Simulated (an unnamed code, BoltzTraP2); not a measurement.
# Carriers in KRbF2 (invented, CuAu-ordered zincblende type)

Aim: where do the bands of KRbF2 (invented, CuAu-ordered zincblende type) have their extrema, how heavy are electrons and holes, and what Seebeck coefficient follows?

Calculated with the unnamed code; DFT PBE, scalar-relativistic, plane waves, PAW.

## 1. Set-up

The structure is tetragonal, space group P-4m2 (No. 115). The conventional cell has a = 4.303 Å, b = 4.303 Å, c = 6.085 Å, α = 90.00°, β = 90.00°, γ = 90.00°. K has 4 F at 2.64 Å nearest. Nearest to Rb lie 4 F at 2.64 Å. Nearest to F lie 2 K at 2.64 Å and 2 Rb at 2.64 Å. Farther neighbours and most contacts between anions are not listed.

## 2. A first look on a coarse mesh

A coarse mesh with broad smearing shows cheaply whether there is a gap and how far the cell is from rest. The later settings follow from it.

Input file input.yaml:

```yaml
crystal:
  lattice:
    - [4.30294, 0.0, 0.0]
    - [0.0, 4.30294, 0.0]
    - [0.0, 0.0, 6.08527]
  atoms:
    - { symbol: K, position: [0.0, 0.0, 0.0] }
    - { symbol: Rb, position: [0.5, 0.5, 0.5] }
    - { symbol: F, position: [0.0, 0.5, 0.25] }
    - { symbol: F, position: [0.5, 0.0, 0.75] }
kpoints:
  mp_grid: { grid: [4, 4, 4] }
hamiltonian:
  xc: pbe
scf:
  occupations: { method: gaussian, width: 0.1 }
output:
  forces: true
  stress: true
  eigenvalues: true
```

On the command line:

```bash
$ dft run input.yaml --threads 2 --pin off --max-ram 5120MiB --backend cpu --events-out ev --progress --plain --runs-dir out
```

Numbers of over 12 decimals in the logs are rounded to 6 here.

What it wrote:

```text
Engine: dft, aarch64-unknown-linux-gnu
Pseudopotentials: kind: paw
Pseudopotential: K, paw, valence charge 9, recommended cutoff 420 eV (normal), K.paw
Pseudopotential: Rb, paw, valence charge 9, recommended cutoff 420 eV (normal), Rb.paw
Pseudopotential: F, paw, valence charge 7, recommended cutoff 420 eV (normal), F.paw
Functional definition: PBE
  parameter kappa = 0.804
  parameter beta = 0.066725
  exchange = pbe_x(kappa = kappa, mu = beta*pi^2/3)
  correlation = pbe_c(beta = beta)
Crystal: 4 atoms, lattice volume = 112.671 Å³
Basis set: ecut = 420 eV, 2173 PW (Γ), exchange–correlation on 60×60×90 points (8 copies of the dense FFT grid, shifted against one another)
Bands: 20, of which v1, the nominal top of the filled ones, is band 16 counted from 1 (15 counted from 0)
Symmetry: 8 space group operations
Space group: P-4m2 (ITA 115), of the structure as read, at distance tolerance 4.8e-5 Å
k-points: 18 of 64 (time reversal used)
Non-local potential: K, projectors of the file, l = 0: 3, l = 1: 2, l = 2: 2
Non-local potential: Rb, projectors of the file, l = 0: 3, l = 1: 2, l = 2: 2
Non-local potential: F, projectors of the file, l = 0: 2, l = 1: 2, l = 2: 1
PAW form: soft (Blöchl's): semilocal exchange-correlation on the pseudo side does not see the compensation charge
PAW one-centre angular grid: K, 110 points (default); XC on 64 Gauss nodes
PAW one-centre angular grid: Rb, 110 points (default); XC on 64 Gauss nodes
PAW one-centre angular grid: F, 110 points (default); XC on 64 Gauss nodes
Initial density: superposition of atomic densities (neutral atoms: chi_scale 0, normalization atom), corrected by the library's trained network
Initial wavefunctions: pseudopotential atomic-orbital guess
Functional: x = pbe(κ = 0.804, μ = 0.219515), c = pbe(β = 0.066725)
SCF iter   1: F=—  HF=-6426.685926 eV  |F-HF|=—  |Δ(HF+E_count)|=         —  Δρ=5.13e-4  dr2=3.39e-4  ethr=1.77e-3  ⟨swp⟩=6.9  Hψ=1909  notcnv=0
preconditioner: auto → Resta (q_TF=auto, 2.212 Å⁻¹)  ε∞=2.5  [insulator: Δε(μ)=4.766 eV  Ē_g=15.582 eV  σ=0.100 eV  W_gap=1.00  n_scr=20 (ndim 8)  ℏωp=19.2 eV  f_vac=0.315  D(μ)=0.00/eV (n_scr^D=0)  ε∞_Penn≈2.5]
SCF iter   2: F=—  HF=-6426.685207 eV  |F-HF|=—  |Δ(HF+E_count)|=   7.19e-4  Δρ=3.13e-4  dr2=1.26e-4  ethr=1.06e-6  ⟨swp⟩=3.4  Hψ=1000  notcnv=0
SCF iter   3: F=—  HF=-6426.685404 eV  |F-HF|=—  |Δ(HF+E_count)|=   1.97e-4  Δρ=1.88e-4  dr2=3.65e-5  ethr=3.94e-7  ⟨swp⟩=2.0  Hψ=576  notcnv=0
SCF iter   4: F=—  HF=-6426.685420 eV  |F-HF|=—  |Δ(HF+E_count)|=   1.64e-5  Δρ=1.05e-4  dr2=6.46e-6  ethr=1.14e-7  ⟨swp⟩=2.0  Hψ=612  notcnv=0
SCF iter   5: F=—  HF=-6426.685420 eV  |F-HF|=—  |Δ(HF+E_count)|=   7.34e-7  Δρ=3.55e-5  dr2=9.18e-7  ethr=2.02e-8  ⟨swp⟩=2.0  Hψ=604  notcnv=0
SCF iter   6: F=-6426.685420 eV  HF=-6426.685420 eV  |F-HF|=1.96e-8  |Δ(HF+E_count)|=   2.46e-7  Δρ=4.70e-6  dr2=2.95e-8  ethr=3.13e-10  ⟨swp⟩=4.3  Hψ=1839  notcnv=0
SCF 1 converged in 6 iterations: F = -6426.685420 eV  dr2 = 2.95e-8
  greatest PAW one-centre occupation: 0.987 electrons in one spin orbital (limit 2), on the K atom at site 0 (counted from 0), in its partial waves of l = 0
SCF converged after 6 iterations
Free energy (F): -6426.685420 eV
Harris-Foulkes:  -6426.685420 eV  (|F-HF|=1.96e-8)
Internal energy: -6426.685420 eV  (E = F + TS)
E sigma→0 (E₀):  -6426.685420 eV
Fermi energy:    2.231965 eV
--- Per-component energies (eV) ---
  E_band       = -287.491419
  E_kinetic    = 862.308808
  E_local      = -2711.793030  (includes V_loc(G=0)·N_el)
  E_nonlocal   = 332.470507
  E_hartree    = 968.366519
  E_xc         = -428.187903
  E_vxc        = -509.937819  (∫ρ·V_xc dr)
  E_paw        = -3800.356448  (= ΣΔE_a)
  E_vpaw       = -197.278526  (= ΣTr[D̂ρ^β])
  E_aug_tail   = 0.004108  (compensation charges beyond the density's cutoff)
  E_ewald      = -1649.497982
  E_smearing   = -0.000000  (= −TS)
  E_closure    = 0.000000  (closes the sum)
  Σ components = -6426.685420   (vs F -6426.685420, Δ=0.00e0)
--- Forces (eV/Å), atoms counted from 1 ---
  atom   1  K     -0.00000000     0.00000000     0.00000000
  atom   2  Rb    -0.00000000     0.00000000     0.00000000
  atom   3  F      0.00000000    -0.00000000    -0.35218823
  atom   4  F      0.00000000    -0.00000000     0.35218823
  max |Σ_I F_I| component: 6.52e-17 eV/Å
--- Stress (GPa, compression-positive) ---
        0.479937       0.000000       0.000000
        0.000000       0.479937      -0.000000
        0.000000      -0.000000       0.477918
  P = ⅓ Tr σ = 0.4793 GPa (4.793 kbar)
--- Band table (eV; the first three rows and the last of 18) ---
  k-point 0: bands = [... 12 lower, -0.5351, -0.5307, -0.2636, -0.2636, 4.6181, 7.5951, 7.6602, 11.0350]
  k-point 1: bands = [... 12 lower, -0.5097, -0.5097, -0.2914, -0.2914, 5.0225, 7.1033, 8.0656, 10.0942]
  k-point 2: bands = [... 12 lower, -0.4747, -0.4747, -0.3285, -0.3285, 6.0013, 6.0820, 8.9019, 8.9102]
  k-point 17: bands = [... 12 lower, -0.5378, -0.2776, -0.2698, -0.2698, 7.6609, 7.6609, 7.7806, 8.0522]
```

The job ended after 1.8 s (2 threads of Arm Neoverse V2, shared host; peak memory 0.31 GiB).

The column dr2 measures how far the density is from self-consistency, as an energy; F and HF (Harris–Foulkes) agree once it is small.

A gap read on the k-mesh alone can miss the band edges.

Numbers from this step:

* free energy: -6426.6854 eV
* pressure: 0.4793 GPa
* energy per atom: -1606.6714 eV
* volume per atom: 28.17 Å³
* VBM k: -0.5, -0.5, 0
* CBM k: 0, 0, 0
* gap on the ground-state mesh: 4.772 eV
* direct gap on the ground-state mesh: 4.882 eV

Force by atom:

| atom | x (eV/Å) | y (eV/Å) | z (eV/Å) | size |
| --- | --- | --- | --- | --- |
| K1 | 0.000 | 0.000 | 0.000 | 0.000 |
| Rb2 | 0.000 | 0.000 | 0.000 | 0.000 |
| F3 | 0.000 | 0.000 | -0.352 | 0.352 |
| F4 | 0.000 | 0.000 | 0.352 | 0.352 |

The cell starts near rest (0.5 GPa), and the mesh shows a gap of 4.77 eV.

## 3. Relaxation

Band edges move by tens of meV for each per cent of volume, so cell and ions are relaxed before anything is read from the bands.

input.yaml, the sections that differ from step 2:

```yaml
kpoints:
  mp_grid: { grid: [6, 6, 4] }
scf:
  occupations: { method: gaussian, width: 0.02 }
output:
  forces: true
  stress: true
  eigenvalues: true
  write_density: true
  write_potential: true
  elf: true
  volumetric_format: npy
relax:
  adjacent_minimum: "off"
  f_tol: 0.005
  max_steps: 80
  cell: { stress_tol: 0.05 }
# crystal, hamiltonian: as in step 2
```

What it wrote:

```text
[...]
Crystal: 4 atoms, lattice volume = 112.671 Å³
Basis set: ecut = 420 eV, 2173 PW (Γ), exchange–correlation on 60×60×90 points (8 copies of the dense FFT grid, shifted against one another)
Bands: 20, of which v1, the nominal top of the filled ones, is band 16 counted from 1 (15 counted from 0)
Symmetry: 8 space group operations
[...]
k-points: 30 of 144 (time reversal used)
[...]
SCF iter   1: F=—  HF=-6426.685762 eV  |F-HF|=—  |Δ(HF+E_count)|=         —  Δρ=5.11e-4  dr2=3.28e-4  ethr=1.77e-3  ⟨swp⟩=7.6  Hψ=3438  notcnv=0
[...]
SCF iter   6: F=-6426.685392 eV  HF=-6426.685392 eV  |F-HF|=2.09e-8  |Δ(HF+E_count)|=   1.59e-7  Δρ=4.95e-6  dr2=3.39e-8  ethr=3.13e-10  ⟨swp⟩=7.6  Hψ=4671  notcnv=0
SCF 1 converged in 6 iterations: F = -6426.685392 eV  dr2 = 3.39e-8
[...]
relax step   1: F+E_penalty+E_count = -6426.68539182 eV  Δ(F+E_penalty+E_count) = +0.000e0 eV  max|allowed force component| = 3.522e-1 eV/Å  Δτ_max = 0.0000 Å  P = +0.479 GPa  Ω = 112.671 Å³  (6 SCF iters, dr2 threshold 1.00e-7 eV, accepted)
Crystal: 4 atoms, lattice volume = 115.335 Å³
Basis set: ecut = 420 eV, 2277 PW (Γ), exchange–correlation on 60×60×90 points (8 copies of the dense FFT grid, shifted against one another)
[...]
iter 1 solved again at ethr=1.05e-3 eV; its pass at ethr=3.10e-3 eV (dr2=3.36e-1 eV) is discarded
[...]
SCF iter   7: F=-6426.683511 eV  HF=-6426.683510 eV  |F-HF|=2.91e-8  |Δ(HF+E_count)|=   3.17e-7  Δρ=3.99e-6  dr2=1.78e-8  ethr=1.25e-9  ⟨swp⟩=11.1  Hψ=4948  notcnv=0
SCF 2 converged in 7 iterations: F = -6426.683511 eV  dr2 = 1.78e-8
relax step   2: F+E_penalty+E_count = -6426.68351052 eV  Δ(F+E_penalty+E_count) = +1.881e-3 eV  max|allowed force component| = 3.324e-1 eV/Å  Δτ_max = 0.1957 Å  P = -0.194 GPa  Ω = 115.335 Å³  energy of the carried Pulay correction = -3.496e-3 eV  (7 SCF iters, dr2 threshold 4.00e-7 eV, accepted)
Crystal: 4 atoms, lattice volume = 114.487 Å³
Basis set: ecut = 420 eV, 2237 PW (Γ), exchange–correlation on 60×60×90 points (8 copies of the dense FFT grid, shifted against one another)
[...]
SCF iter   6: F=-6426.718761 eV  HF=-6426.718761 eV  |F-HF|=5.60e-8  |Δ(HF+E_count)|=   2.33e-7  Δρ=1.09e-5  dr2=1.22e-7  ethr=1.25e-9  ⟨swp⟩=12.3  Hψ=5237  notcnv=0
SCF 3 converged in 6 iterations: F = -6426.718761 eV  dr2 = 1.22e-7
relax step   3: F+E_penalty+E_count = -6426.71876099 eV  Δ(F+E_penalty+E_count) = -3.525e-2 eV  max|allowed force component| = 1.304e-2 eV/Å  Δτ_max = 0.0946 Å  P = -0.051 GPa  Ω = 114.487 Å³  energy of the carried Pulay correction = -2.392e-3 eV  (6 SCF iters, dr2 threshold 4.00e-7 eV, accepted)
[...]
relax step   4: F+E_penalty+E_count = -6426.71911523 eV  Δ(F+E_penalty+E_count) = -3.542e-4 eV  max|allowed force component| = 1.067e-3 eV/Å  Δτ_max = 0.0041 Å  P = -0.010 GPa  Ω = 114.289 Å³  energy of the carried Pulay correction = -2.134e-3 eV  (6 SCF iters, dr2 threshold 1.06e-8 eV, accepted)
[...]
SCF iter   5: F=-6426.721439 eV  HF=-6426.721439 eV  |F-HF|=5.46e-12  |Δ(HF+E_count)|=  5.51e-10  Δρ=1.80e-7  dr2=2.28e-11  ethr=1.00e-12  ⟨swp⟩=6.8  Hψ=3104  notcnv=0
SCF 5 converged in 5 iterations: F = -6426.721439 eV  dr2 = 2.28e-11
relax step   5: F+E_penalty+E_count = -6426.72143941 eV  Δ(F+E_penalty+E_count) = -2.324e-3 eV  max|allowed force component| = 1.010e-3 eV/Å  Δτ_max = 0.0000 Å  P = +0.032 GPa  Ω = 114.289 Å³  stress off target by 3.78e-2 GPa  SCF on the basis re-selected at this cell (its energy is not comparable with the rows above)  (5 SCF iters)
basis re-selected at this cell: Δ(F+E_penalty+E_count) = -2.324e-3 eV, ΔP = +0.042 GPa vs the last step (what re-selecting the basis moved, of the pressure what is left beyond the Pulay correction that the steps carried, after the strain that the cell walked since its last selection, with what the two solves' SCF thresholds leave and, on support functions, any second-order correction that the steps lacked; it is no m [...]
SCF converged after 5 iterations
Free energy (F): -6426.721439 eV
[...]
Internal energy: -6426.721439 eV  (E = F + TS)
E sigma→0 (E₀):  -6426.721439 eV
Fermi energy:    2.126622 eV
[...]
--- Forces (eV/Å), atoms counted from 1 ---
  atom   1  K      0.00000000    -0.00000000     0.00000000
  atom   2  Rb     0.00000000    -0.00000000     0.00000000
  atom   3  F     -0.00000000     0.00000000    -0.00100987
  atom   4  F     -0.00000000     0.00000000     0.00100987
  max |Σ_I F_I| component: 2.84e-17 eV/Å
--- Stress (GPa, compression-positive) ---
        0.029720       0.000000       0.000000
        0.000000       0.029720       0.000000
        0.000000       0.000000       0.037789
  P = ⅓ Tr σ = 0.0324 GPa (0.324 kbar)
--- Band table (eV; the first three rows and the last of 30) ---
  k-point 0: bands = [... 12 lower, -0.5766, -0.5680, -0.3478, -0.3478, 4.5037, 7.4821, 7.5218, 10.8600]
  k-point 1: bands = [... 12 lower, -0.5493, -0.5493, -0.3773, -0.3773, 4.8981, 6.9884, 7.9442, 9.9828]
  k-point 2: bands = [... 12 lower, -0.5067, -0.5067, -0.4221, -0.4221, 5.7156, 6.1323, 8.7676, 8.8137]
  k-point 29: bands = [... 12 lower, -0.5561, -0.4084, -0.3425, -0.3425, 7.3742, 7.5584, 7.5584, 8.2621]
--- Relaxed structure (4 steps of the walk, 4 accepted, 1 SCFs on fresh bases) ---
  F+E_penalty+E_count = -6426.72143941 eV   max|allowed force component| = 1.010e-3 eV/Å   (the final SCF, on the basis selected at the relaxed cell)
  cell:  # Å, volume = 114.2893 Å³
    - [4.328911, 0, 1.895865692640135e-18]
    - [0, 4.328911, 0]
    - [2.6811562846454365e-18, 0, 6.098856]
  atoms:
    - { symbol: K, position: [0, 0, 0] }
    - { symbol: Rb, position: [0.500000, 0.500000, 0.500000] }
    - { symbol: F, position: [6.252740419796464e-19, 0.500000, 0.234070] }
    - { symbol: F, position: [0.500000, 0, 0.765930] }
```

It took 18 s on 2 threads; peak memory 0.37 GiB.

Relaxation path:

| step | energy less that of the first step (eV) | largest force component (eV/Å) | pressure (GPa) | volume (Å³) |
| --- | --- | --- | --- | --- |
| 1 | 0.0000 | 0.3522 | 0.48 | 112.67 |
| 2 | 0.0019 | 0.3324 | -0.19 | 115.33 |
| 3 | -0.0334 | 0.0130 | -0.05 | 114.49 |
| 4 | -0.0337 | 0.0011 | -0.01 | 114.29 |
| 5* | -0.0360 | 0.0010 | 0.03 | 114.29 |

Relaxation steps marked * repeat the geometry before them on a plane-wave basis chosen anew for their cell, so energy and pressure can jump there.

The run keeps the 8 symmetry operations that it works with, so distortions that break them were not tested.

| conventional cell, symmetrised | before | after | change |
| --- | --- | --- | --- |
| a (Å) | 4.303 | 4.329 | +0.6 % |
| b (Å) | 4.303 | 4.329 | +0.6 % |
| c (Å) | 6.085 | 6.099 | +0.2 % |
| volume (Å³/atom) | 28.17 | 28.57 | +1.4 % |

The atoms that moved most (Å, as changes of fractional coordinates times the final cell):

| atom | dx | dy | dz | length |
| --- | --- | --- | --- | --- |
| F3 | 0.000 | 0.000 | -0.097 | 0.097 |
| F4 | 0.000 | 0.000 | 0.097 | 0.097 |

The relaxed structure:

```cif
data_structure
_symmetry_space_group_name_H-M 'P 1'
_symmetry_Int_Tables_number 1
_cell_length_a 4.3289
_cell_length_b 4.3289
_cell_length_c 6.0989
_cell_angle_alpha 90.000
_cell_angle_beta 90.000
_cell_angle_gamma 90.000
_cell_volume 114.29
loop_
_atom_site_label
_atom_site_type_symbol
_atom_site_fract_x
_atom_site_fract_y
_atom_site_fract_z
_atom_site_occupancy
K1 K 0.00000 0.00000 0.00000 1
Rb2 Rb 0.50000 0.50000 0.50000 1
F3 F 0.00000 0.50000 0.23407 1
F4 F 0.50000 0.00000 0.76593 1
```

Numbers from this step:

* free energy: -6426.7214 eV
* pressure: 0.03241 GPa
* energy per atom: -1606.6804 eV
* volume per atom: 28.57 Å³
* gap on the ground-state mesh: 4.754 eV
* direct gap on the ground-state mesh: 4.851 eV

Valence density in the ac plane at fractional y = 0.000, with atoms of K and F within 0.2 Å of it. It is the smooth field of the valence electrons, not physical close to the nuclei.

Values in e/Å³, 19 rows by 14 columns, each cell a mean:
```
 4  3  2  0  0  0  0  0  0  0  0  1  2  4
 3  2  1  0  0  0  1  1  0  0  0  0  1  2
 1  1  0  0  0  1  2  3  2  1  0  0  0  1
 0  0  0  0  0  2  7 10  6  1  0  0  0  0
 0  0  0  0  0  3  8 12  6  1  0  0  0  0
 0  0  0  0  0  1  4  5  3  1  0  0  0  0
 0  0  0  0  0  0  1  1  1  0  0  0  0  0
 0  0  0  0  0  0  0  0  0  0  0  0  0  0
 0  0  0  0  0  0  0  0  0  0  0  0  0  0
 0  0  0  0  0  0  0  0  0  0  0  0  0  0
 0  0  0  0  0  0  0  0  0  0  0  0  0  0
 0  0  0  0  0  0  0  0  0  0  0  0  0  0
 0  0  0  0  0  0  0  0  0  0  0  0  0  0
 0  0  0  0  0  0  0  0  0  0  0  0  0  0
 0  0  0  0  0  0  0  0  0  0  0  0  0  0
 0  0  0  0  0  0  0  0  0  0  0  0  0  0
 2  1  1  0  0  0  0  0  0  0  0  0  1  1
 4  3  1  0  0  0  0  0  0  0  0  1  2  3
 4  4  2  1  0  0  0  0  0  0  0  1  3  4
```
Columns run along a (4.3 Å), rows up along c (6.1 Å). Atoms in or near the plane, at fractional coordinates: K at (0.00, 0.00), F at (0.50, 0.77).

Electrostatic potential energy in the ac plane at fractional y = 0.000, with atoms of K and F within 0.2 Å of it. With pseudopotentials it is smooth inside the atoms' cores, unlike the true potential.

Ten even steps from '_' (-42 eV) to '@' (7 eV), each cell a mean:
```
____==##@@@@@@@@@@@@%%**::__
..--**%%@@@@@@@@@@@@@@%%++::
**##%%@@@@%%++--**@@@@@@%%**
%%%%@@@@@@++..__..##@@@@@@%%
@@@@@@@@@@==____..##@@@@@@@@
@@@@@@@@@@##--::==@@@@@@@@@@
@@@@@@@@@@@@%%%%@@@@@@@@@@@@
@@@@@@@@@@@@@@@@@@@@@@@@@@@@
@@@@@@@@@@@@@@@@@@@@@@@@@@@@
@@@@@@@@@@@@@@@@@@@@@@@@@@@@
@@@@@@@@@@@@@@@@@@@@@@@@@@@@
@@@@@@@@@@@@@@@@@@@@@@@@@@@@
@@@@@@@@@@@@@@@@@@@@@@@@@@@@
@@@@@@@@@@@@@@@@@@@@@@@@@@@@
@@@@@@@@@@@@@@@@@@@@@@@@@@@@
##%%%%@@@@@@@@@@@@@@@@@@%%%%
--==##%%@@@@@@@@@@@@@@%%**==
__..==##@@@@@@@@@@@@%%##--__
____--##@@@@@@@@@@@@%%**..__
```
Columns run along a (4.3 Å; values clipped at the 3rd and 97th percentile), rows up along c (6.1 Å). Atoms in or near the plane, at fractional coordinates: K at (0.00, 0.00), F at (0.50, 0.77).

ELF in the ac plane at fractional y = 0.000, with atoms of K and F within 0.2 Å of it. It is the smooth field of the valence electrons, not physical close to the nuclei.

Values, 19 rows by 14 columns, each cell a mean:
```
0.72 0.82 0.84 0.51 0.08 0.12 0.34 0.43 0.27 0.06 0.19 0.69 0.86 0.79
0.86 0.85 0.70 0.24 0.09 0.41 0.65 0.70 0.60 0.26 0.09 0.40 0.80 0.86
0.80 0.69 0.31 0.08 0.31 0.71 0.80 0.80 0.79 0.60 0.18 0.10 0.49 0.75
0.38 0.22 0.05 0.16 0.58 0.79 0.71 0.60 0.76 0.76 0.42 0.08 0.10 0.28
0.06 0.03 0.05 0.29 0.66 0.80 0.68 0.54 0.74 0.78 0.55 0.17 0.03 0.04
0.01 0.01 0.09 0.34 0.61 0.78 0.79 0.77 0.80 0.73 0.52 0.23 0.04 0.01
0.00 0.01 0.09 0.26 0.45 0.63 0.72 0.75 0.70 0.57 0.38 0.19 0.05 0.01
0.00 0.01 0.05 0.13 0.24 0.37 0.46 0.49 0.44 0.33 0.20 0.10 0.03 0.00
0.00 0.00 0.01 0.03 0.06 0.10 0.12 0.13 0.12 0.08 0.05 0.02 0.01 0.00
0.00 0.00 0.00 0.01 0.01 0.02 0.02 0.03 0.02 0.02 0.01 0.00 0.00 0.00
0.00 0.00 0.00 0.00 0.00 0.00 0.00 0.01 0.00 0.00 0.00 0.00 0.00 0.00
0.00 0.00 0.00 0.00 0.00 0.00 0.00 0.00 0.00 0.00 0.00 0.00 0.00 0.00
0.00 0.00 0.00 0.00 0.00 0.00 0.00 0.00 0.00 0.00 0.00 0.00 0.00 0.00
0.02 0.01 0.01 0.00 0.00 0.00 0.00 0.00 0.00 0.00 0.00 0.00 0.01 0.02
0.24 0.19 0.11 0.04 0.01 0.00 0.00 0.00 0.00 0.00 0.02 0.06 0.14 0.21
0.68 0.62 0.45 0.22 0.05 0.01 0.00 0.00 0.00 0.01 0.10 0.30 0.53 0.65
0.87 0.86 0.78 0.53 0.17 0.02 0.00 0.00 0.01 0.04 0.29 0.65 0.82 0.86
0.80 0.86 0.86 0.68 0.23 0.02 0.02 0.02 0.01 0.05 0.40 0.78 0.87 0.84
0.60 0.78 0.87 0.69 0.19 0.03 0.07 0.12 0.05 0.04 0.36 0.80 0.86 0.72
```
Columns run along a (4.3 Å), rows up along c (6.1 Å). Atoms in or near the plane, at fractional coordinates: K at (0.00, 0.00), F at (0.50, 0.77).

## 4. Tight relaxation

The runs that follow take small differences, which need a base closer to rest than an ordinary relaxation gives.

Input file input.yaml:

```yaml
crystal:
  lattice:
    - [4.3289107235, 0.0, 0.0]
    - [0.0, 4.3289107235, 0.0]
    - [0.0, 0.0, 6.0988555023]
  atoms:
    - { symbol: K, position: [0.0, 0.0, 0.0] }
    - { symbol: Rb, position: [0.5, 0.5, 0.5] }
    - { symbol: F, position: [0.0, 0.5, 0.2340703733] }
    - { symbol: F, position: [0.5, 0.0, 0.7659296267] }
kpoints:
  mp_grid: { grid: [6, 6, 4] }
hamiltonian:
  xc: pbe
scf:
  occupations: { method: fixed }
output:
  forces: true
  stress: true
  eigenvalues: true
relax:
  adjacent_minimum: "off"
  f_tol: 0.001
  max_steps: 60
  cell: { stress_tol: 0.01 }
```

What it wrote:

```text
[...]
Crystal: 4 atoms, lattice volume = 114.289 Å³
Basis set: ecut = 420 eV, 2237 PW (Γ), exchange–correlation on 60×60×90 points (8 copies of the dense FFT grid, shifted against one another)
Bands: 20, of which v1, the nominal top of the filled ones, is band 16 counted from 1 (15 counted from 0)
Symmetry: 8 space group operations
[...]
k-points: 30 of 144 (time reversal used)
[...]
--- Relaxed structure (4 steps of the walk, 4 accepted, 1 SCFs on fresh bases) ---
[...]
cell:  # Å, volume = 114.4617 Å³
    - [4.330415, 0.0, 0]
    - [0.0, 4.330415, 0.0]
    - [0, 0.0, 6.103811]
  atoms:
    - { symbol: K, position: [0, 0.0, 0] }
    - { symbol: Rb, position: [0.500000, 0.500000, 0.5] }
    - { symbol: F, position: [0, 0.500000, 0.234056] }
    - { symbol: F, position: [0.500000, 0.0, 0.765944] }
[key lines of the parts left out:]
SCF converged after 6 iterations
Free energy (F): -6426.721495 eV
Fermi energy:    -0.258230 eV
P = ⅓ Tr σ = 0.0042 GPa (0.042 kbar)
```

Run time: 16 s. Hardware: 2 threads; peak memory 0.37 GiB; 32 s of CPU time.

Little changed from the start: no atom moved by 0.005 Å and no cell edge by 0.1 %.

This step gave:

| Item | Value |
| --- | --- |
| free energy | -6426.7215 eV |
| pressure | 0.004166 GPa |
| volume per atom | 28.62 Å³ |
| gap on the ground-state mesh | 4.751 eV |
| direct gap on the ground-state mesh | 4.848 eV |

(Part 1 of 3 ends here.)

[Launcher and loader lines and one remark on files are left out of these logs.]

[Logs are printed without paths, hosts, clocks, repeated set-up lines and the standing remarks that a program may print on its own settings, such as how far it seeks lower states.]

[Hosts, paths, dates, database ids (printed as entryN), source tags and the programs' standing remarks are cut or masked in the printed files.]
